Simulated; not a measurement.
# Ta/BP/Ta: the effect of an inserted layer, part 6 of 7

What does a monolayer at the interface do to tunnelling in Ta/BP/Ta? Both electrodes are Ta bcc(001); the barrier is BP zinc blende(001) (B and B faces). In the first transport cell, after relaxation, the nearest pair of electrode and barrier is Ta–B at 2.46 Å, at a slant, at the lower face and Ta–B at 2.46 Å, at a slant, at the upper one. Added layers are forced onto the same net, whatever their own spacing. All share a net of side 3.31 Å, which strains the lower electrode by +0.0 % and the barrier by +2.9 %, against typed lattice constants near PBE's. The first steps treat the bulk electrodes alone.

PBE DFT, plane waves, PAW files (the session's first sound run).

So far, transmission at the Fermi level (a spin, zone mean): step 4 (transmission over a wide range of energy, inserted clean, atomic planes in the …) 0.0258; step 5 (conductance, inserted clean, atomic planes in the barrier 9) 0.0326; step 7 (transmission over a wide range of energy, inserted 1 monolayer of Au at the …) 0.0109; step 8 (conductance on a fine mesh, inserted 1 monolayer of Au at the left face, gap …) 0.0314.

## (9) Relaxation, 19 atoms, inserted 2 monolayer of W at the left face

This step: PBE DFT, plane waves, PAW files.

System of this step: Ta/2 monolayer of W/BP/Ta. The cell holds 19 atoms: 8 Ta, 2 W, 5 B and 4 P. Its edges and angles: a = 3.310 Å, b = 3.310 Å, c = 41.813 Å, α = 90.0°, β = 90.0°, γ = 90.0°. Vacuum lies along c.

The new interface needs a relaxation of its own, since bond lengths at the faces set the dipole and the overlap. A short slab in vacuum serves: only the barrier and the layers next to it are taken over, and later cells can add or drop layers in the barrier's middle. The dipole correction removes the field that unlike faces would set up across the vacuum.

File input.yaml:

```yaml
crystal:
  lattice:
    - [3.31, 0.0, 0.0]
    - [0.0, 3.31, 0.0]
    - [0.0, 0.0, 41.8130445371]
  atoms:
    - { symbol: Ta, position: [0.5, 0.5, 0.1913278521] }
    - { symbol: Ta, position: [0.0, 0.0, 0.2309088015] }
    - { symbol: Ta, position: [0.5, 0.5, 0.2704897509] }
    - { symbol: Ta, position: [0.0, 0.0, 0.3100707003] }
    - { symbol: W, position: [0.5, 0.5, 0.368058202] }
    - { symbol: W, position: [0.0, 0.0, 0.4238494037] }
    - { symbol: B, position: [0.5, 0.5, 0.4501569833] }
    - { symbol: P, position: [0.0, 0.5, 0.4768129422] }
    - { symbol: B, position: [0.0, 0.0, 0.503468901] }
    - { symbol: P, position: [0.5, 0.0, 0.5301248598] }
    - { symbol: B, position: [0.5, 0.5, 0.5567808187] }
    - { symbol: P, position: [0.0, 0.5, 0.5834367775] }
    - { symbol: B, position: [0.0, 0.0, 0.6100927364] }
    - { symbol: P, position: [0.5, 0.0, 0.6367486952] }
    - { symbol: B, position: [0.5, 0.5, 0.663404654] }
    - { symbol: Ta, position: [0.0, 0.0, 0.6899292997] }
    - { symbol: Ta, position: [0.5, 0.5, 0.7295102491] }
    - { symbol: Ta, position: [0.0, 0.0, 0.7690911985] }
    - { symbol: Ta, position: [0.5, 0.5, 0.8086721479] }
kpoints:
  mp_grid: { grid: [8, 8, 1] }
scf:
  occupations: { method: fermi_dirac, width: 0.1 }
  max_iter: 150
hamiltonian:
  xc: pbe
efield:
  axis: 3
  dipole_correction: true
relax:
  f_tol: 0.04
  max_steps: 60
output:
  forces: true
```

On the command line:

```console
> dft run input.yaml --threads 4 --pin off --max-ram 12288MiB --backend cpu --events-out ev --progress --plain --runs-dir out
```

Numbers of over 12 decimals in the logs are rounded to 6 here.

The log of the run:

```text
[...]
Crystal: 19 atoms, lattice volume = 458.108 Å³
Basis set: ecut = 420 eV, 9027 PW (Γ), exchange–correlation on 48×48×576 points (8 copies of the dense FFT grid, shifted against one another)
Bands: 103, of which v1, the nominal top of the filled ones, is band 84 counted from 1 (83 counted from 0)
Symmetry: 4 space group operations
[...]
- { symbol: B, position: [-1.882410936965096e-17, 0.0, 0.601145] }
    - { symbol: P, position: [0.5, 0.0, 0.627304] }
    - { symbol: B, position: [0.5, 0.5, 0.656991] }
    - { symbol: Ta, position: [-3.122707197846072e-17, 0.0, 0.675085] }
    - { symbol: Ta, position: [0.5, 0.5, 0.716233] }
    - { symbol: Ta, position: [-2.912279552616673e-17, 0.0, 0.755248] }
    - { symbol: Ta, position: [0.5, 0.5, 0.790794] }
[key lines of the parts left out:]
SCF converged after 4 iterations
Free energy (F): -104028.504121 eV
Fermi energy:    8.402523 eV
Dipole field:    D = -0.000079 V/Å  (p = -0.000200 e·Å, saw-weighted, corrected)
Work function:   Φ+ = 3.8156 eV   Φ− = 3.8123 eV
```

Elapsed: 4.5 min, on 4 threads of AMD EPYC 7R32 (Zen 2), shared host; peak memory 1.9 GiB.

Step by step:

```
step  energy less that of the first step (eV)  largest force component (eV/Å)
   1                                   0.0000                          2.4800
   2                                  -1.0763                          1.8569
   3                                  -2.0289                          1.4127
   4                                  -3.0198                          1.0933
   5                                  -3.6796                          1.1568
   6                                  -4.2262                          0.6819
   7                                  -4.5901                          0.4858
   8                                  -4.9068                          0.3614
   9                                  -5.1012                          0.2080
  10                                  -5.2498                          0.1412
  11                                  -5.2877                          0.0899
  12                                  -5.2884                          0.0145
  13                                  -5.2884                          0.0145
```

The run keeps the 4 symmetry operations that it works with, so distortions that break them were not tested.

The atoms that moved most (Å):

```
atom     dx     dy      dz  length
 Ta1  0.000  0.000   1.523   1.523
 Ta4  0.000  0.000   1.383   1.383
 Ta3  0.000  0.000   1.339   1.339
 Ta2  0.000  0.000   1.332   1.332
Ta19  0.000  0.000  -0.748   0.748
Ta16  0.000  0.000  -0.621   0.621
Ta18  0.000  0.000  -0.579   0.579
Ta17  0.000  0.000  -0.555   0.555
```

The largest force component on a free atom ends at 0.015 eV/Å. At one or more of this run's solves the program warned of density in the dipole ramp over its bound, where dipole, forces and levels can be off.

## (10) Transmission over a wide range of energy, inserted 2 monolayer of W at the left face, gap between the electrodes 13.88 Å

This step: PBE DFT, plane waves, PAW files; ballistic transmission by layer matching between semi-infinite leads.

System of this step: Ta/2 monolayer of W/BP/Ta. The cell holds 33 atoms: 22 Ta, 2 W, 5 B and 4 P. Its edges and angles: a = 3.310 Å, b = 3.310 Å, c = 61.324 Å, α = 90.0°, β = 90.0°, γ = 90.0°. Regions: left electrode, 11 atoms (11 Ta); barrier, 11 atoms (2 W, 5 B and 4 P); right electrode, 11 atoms (11 Ta). Vacuum lies along c.

A wide window again for the changed junction, to set beside the clean one.

File input.yaml:

```yaml
crystal:
  lattice:
    - [3.31, 0.0, 0.0]
    - [0.0, 3.31, 0.0]
    - [0.0, 0.0, 61.3235421491]
  atoms:
    - { symbol: Ta, position: [0.0, 0.0, 0.1141486573] }
    - { symbol: Ta, position: [0.5, 0.5, 0.1413490902] }
    - { symbol: Ta, position: [0.0, 0.0, 0.1685495231] }
    - { symbol: Ta, position: [0.5, 0.5, 0.195749956] }
    - { symbol: Ta, position: [0.0, 0.0, 0.2229503889] }
    - { symbol: Ta, position: [0.5, 0.5, 0.2501508218] }
    - { symbol: Ta, position: [0.0, 0.0, 0.2773512547] }
    - { symbol: Ta, position: [0.5, 0.5, 0.3045516876] }
    - { symbol: Ta, position: [0.0, 0.0, 0.3317521205] }
    - { symbol: Ta, position: [0.5, 0.5, 0.3589525534] }
    - { symbol: Ta, position: [0.0, 0.0, 0.3866688232] }
    - { symbol: W, position: [0.5, 0.5, 0.4124981898] }
    - { symbol: W, position: [0.0, 0.0, 0.4374376029] }
    - { symbol: B, position: [0.5, 0.5, 0.4516339044] }
    - { symbol: P, position: [0.0, 0.5, 0.4714240556] }
    - { symbol: B, position: [0.0, 0.0, 0.4902147575] }
    - { symbol: P, position: [0.5, 0.0, 0.5082143998] }
    - { symbol: B, position: [0.5, 0.5, 0.5264647527] }
    - { symbol: P, position: [0.0, 0.5, 0.5445985939] }
    - { symbol: B, position: [0.0, 0.0, 0.5625752689] }
    - { symbol: P, position: [0.5, 0.0, 0.5804117995] }
    - { symbol: B, position: [0.5, 0.5, 0.600653955] }
    - { symbol: Ta, position: [0.0, 0.0, 0.6129913048] }
    - { symbol: Ta, position: [0.5, 0.5, 0.6410474466] }
    - { symbol: Ta, position: [0.0, 0.0, 0.6682478795] }
    - { symbol: Ta, position: [0.5, 0.5, 0.6954483124] }
    - { symbol: Ta, position: [0.0, 0.0, 0.7226487453] }
    - { symbol: Ta, position: [0.5, 0.5, 0.7498491782] }
    - { symbol: Ta, position: [0.0, 0.0, 0.7770496111] }
    - { symbol: Ta, position: [0.5, 0.5, 0.804250044] }
    - { symbol: Ta, position: [0.0, 0.0, 0.8314504769] }
    - { symbol: Ta, position: [0.5, 0.5, 0.8586509098] }
    - { symbol: Ta, position: [0.0, 0.0, 0.8858513427] }
kpoints:
  mp_grid: { grid: [8, 8, 1] }
scf:
  occupations: { method: fermi_dirac, width: 0.1 }
  max_iter: 150
hamiltonian:
  xc: pbe
output:
  transmission:
    kmesh: [10, 10]
    e_range: [-4, 2]
    de: 0.1
    leads: [[4, 5], [27, 28]]
  dos: { projected: true, e_range: [-6, 5], de: 0.05 }
  write_potential: true
  write_density: true
  volumetric_format: npy
```

The log of the run:

```text
[...]
Crystal: 33 atoms, lattice volume = 671.867 Å³
Basis set: ecut = 420 eV, 13261 PW (Γ)
Bands: 210, of which v1, the nominal top of the filled ones, is band 175 counted from 1 (174 counted from 0)
Symmetry: 4 space group operations
[...]
k-points: 25 of 64
[...]
--- Transmission ---
  basis      : 97 plane waves across, 64 finite elements along
  points     : 36, standing for a mesh of 10 x 10
[...]
channels       : 2.270000e0 a spin
[...]
slowest decay  : 0.0305 /Å at (0.4000, 0.3000)
[...]
channels       : 2.270000e0 a spin
[...]
slowest decay  : 0.0359 /Å at (0.4000, 0.3000)
  junction   : crystal 0 to crystal 1, 15.20 to 45.85 Å
    transmission   : 3.654906e-2 a spin
[...]
[key lines of the parts left out:]
SCF converged after 10 iterations
Free energy (F): -243080.031938 eV
Fermi energy:    12.919398 eV
```

Run time: 5.7 min. Hardware: 4 threads; peak memory 5.3 GiB; 22 min of CPU time.

At the Fermi level the transmission is 0.037, as a zone mean for one spin on this coarse mesh. In the worse lead the potential repeats within 22 meV, which the program lets pass.

## (11) Conductance on a fine mesh, inserted 2 monolayer of W at the left face, gap between the electrodes 13.88 Å

The conductance of the changed junction, on the mesh and energies of the first conductance run.

Changes to input.yaml since step 10:

```diff
@@ -48,9 +48,5 @@
   transmission:
-    kmesh: [10, 10]
-    e_range: [-4, 2]
-    de: 0.1
+    kmesh: [22, 22]
+    e_range: [-0.26, 0.27]
+    de: 0.0375
     leads: [[4, 5], [27, 28]]
-  dos: { projected: true, e_range: [-6, 5], de: 0.05 }
-  write_potential: true
-  write_density: true
-  volumetric_format: npy
```

The log of the run:

```text
[...]
Crystal: 33 atoms, lattice volume = 671.867 Å³
Basis set: ecut = 420 eV, 13261 PW (Γ)
Bands: 210, of which v1, the nominal top of the filled ones, is band 175 counted from 1 (174 counted from 0)
Symmetry: 4 space group operations
[...]
k-points: 25 of 64
[...]
channels       : 2.502066e0 a spin
[...]
slowest decay  : 0.0259 /Å at (0.2727, 0.4545)
[...]
filled         : 18.0 meV over the level at which it is neutral
    channels       : 2.502066e0 a spin
[...]
slowest decay  : 0.0299 /Å at (0.2727, 0.4545)
  junction   : crystal 0 to crystal 1, 15.20 to 45.85 Å
    transmission   : 6.860471e-2 a spin
[...]
resistance     : 1.9952e-2 Ω µm² beyond half of each lead's own
[key lines of the parts left out:]
SCF converged after 10 iterations
Free energy (F): -243080.031938 eV
Fermi energy:    12.919398 eV
```

The job ended after 9 min (4 threads; peak memory 4.3 GiB; 32 min of CPU time).

G = 4.9e13 S/m² (1/G = 0.0205 Ω µm²), 2.0 times the clean junction. The largest error estimate is 35 %, from the mesh across the current. In the worse lead the potential repeats within 22 meV, which the program lets pass, though it still puts 24 % of error on the junction's conductance through them.

## (12) The runs side by side

This step: Conductance with and without an inserted layer.

No new run: the results side by side.

Ladder, by row:

```
                             level        run  G (S/m²)  resistance beyond half of each lead's own (Ω µm²)  core seconds
                             clean  converged   2.38e13                                            0.04145          1481
1 monolayer of Au at the left face  converged   1.65e13                                            0.05999          1954
 2 monolayer of W at the left face  converged   4.87e13                                            0.01995          1928
```

(Continued in part 7 of 7.)

[Logs are printed without paths, hosts, clocks, repeated set-up lines and the standing remarks that a program may print on its own settings, such as how far it seeks lower states.]

[Hosts, paths, dates, database ids (printed as entryN), source tags and the programs' standing remarks are cut or masked in the printed files.]
